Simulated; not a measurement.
Two systems, one method.

**A.** 1T-PdS2 monolayer.

The cell holds 3 atoms: 2 S and 1 Pd. Cell: a = 3.512 Å, b = 3.512 Å, c = 20.516 Å, α = 90.0°, β = 90.0°, γ = 120.0°. Vacuum lies along c.

```xyz
3
Lattice="3.5120 0.0000 0.0000 -1.7560 3.0414 0.0000 0.0000 0.0000 20.5157" Properties=species:S:1:pos:R:3
S     1.7560    1.0138    9.0000
Pd    0.0000    0.0000   10.2579
S     0.0000    2.0276   11.5157
```

Level of theory: plane-wave DFT, PBE-D3(BJ), built-in PAW. Run with cutoff 420 eV, 18×18×1 k-mesh, smearing width 0.02585 eV, 1 layers, stack 1T-PdS2 monolayer, field -0.1 V/Å. Semilocal functionals give gaps that are too small, and excitons are not included. Spin-orbit coupling is left out, which matters for the bands of elements this heavy.

**B.** 1T-CaI2 monolayer.

The cell holds 3 atoms: 2 I and 1 Ca. Cell: a = 4.441 Å, b = 4.441 Å, c = 21.579 Å, α = 90.0°, β = 90.0°, γ = 120.0°. Vacuum lies along c.

```xyz
3
Lattice="4.4407 0.0000 0.0000 -2.2203 3.8457 0.0000 0.0000 0.0000 21.5785" Properties=species:S:1:pos:R:3
I     2.2203    1.2819    9.0000
Ca    0.0000    0.0000   10.7893
I     0.0000    2.5638   12.5785
```

Settings: cutoff 420 eV, 12×12×1 k-mesh, smearing width 0.02585 eV, 1 layers, stack 1T-CaI2 monolayer, field -0.1 V/Å.

Q: Which has the larger gap on the path, and by how much?

A larger difference of electronegativity makes bonds more ionic and tends to widen the gap: it is 1.7 in B and 0.4 in A. B: 3.78 eV, against 1.23 eV for A. The difference is 2.55 eV, a factor of 3.1.

For A:

Electronic bands along the path, in eV, zero at the Fermi level of the run, which the smearing sets inside the gap:

```csv
point,band 12,band 13,band 14,band 15,band 16,band 17,band 18,band 19
Γ,-1.64,-1.26,-0.62,-0.62,1.96,1.96,4.84,5.33
halfway,-2.53,-1.31,-0.99,-0.93,0.61,1.61,5.79,6.21
M,-3.08,-2.34,-2.31,-1.99,1.49,1.73,5.60,6.34
halfway,-3.04,-2.98,-1.84,-1.64,1.06,1.35,6.41,7.36
K,-3.24,-2.79,-1.70,-1.69,0.92,0.93,7.08,8.29
halfway,-2.67,-1.51,-1.41,-0.74,0.94,1.03,6.14,6.53
Γ,-1.64,-1.26,-0.62,-0.62,1.96,1.96,4.84,5.33
```

For B:

```csv
point,band 19,band 20,band 21,band 22,band 23,band 24,band 25,band 26
Γ,-2.53,-2.35,-1.89,-1.89,2.66,2.74,2.74,3.02
halfway,-2.90,-2.59,-2.25,-2.22,2.25,3.20,3.27,3.53
M,-2.75,-2.68,-2.61,-2.54,1.90,3.64,3.76,4.01
halfway,-3.02,-2.79,-2.73,-2.63,2.34,3.51,3.52,4.00
K,-3.53,-3.02,-2.70,-2.65,3.06,3.19,3.20,4.11
halfway,-2.99,-2.72,-2.40,-2.28,2.60,2.73,3.57,3.66
Γ,-2.53,-2.35,-1.89,-1.89,2.66,2.74,2.74,3.02
```

Measured cost of this study's runs, whether or not they are used above (PBE-D3(BJ), 3 atoms, cutoff 420 eV), all on 2 threads of Intel Xeon Platinum 8488C (Sapphire Rapids), shared host:

| run | formula | k-mesh | runs | wall time |
| --- | --- | --- | --- | --- |
| cell relaxation | CaI2 | 12×12×1 | 1 | 55 s |
| SCF, bands and DOS | CaI2 | 12×12×1 | 1 | 21 s |
| SCF and bands | CaI2 | 12×12×1 | 2 | 14 to 16 s each |
| cell relaxation | PdS2 | 12×12×1 | 1 | 16 s |
| SCF, bands and DOS | PdS2 | 18×18×1 | 1 | 8.9 s |
| SCF and bands | PdS2 | 18×18×1 | 2 | 11 to 14 s each |

[Logs are printed without paths, hosts, clocks, repeated set-up lines and the standing remarks that a program may print on its own settings, such as how far it seeks lower states.]

[Hosts, paths, dates, database ids (printed as entryN), source tags and the programs' standing remarks are cut or masked in the printed files.]

[Maps of the electrostatic potential energy from the program leave out the sawtooth potential of an applied field or a dipole correction, so their vacuum need not be flat; planar profiles and work functions include it.]
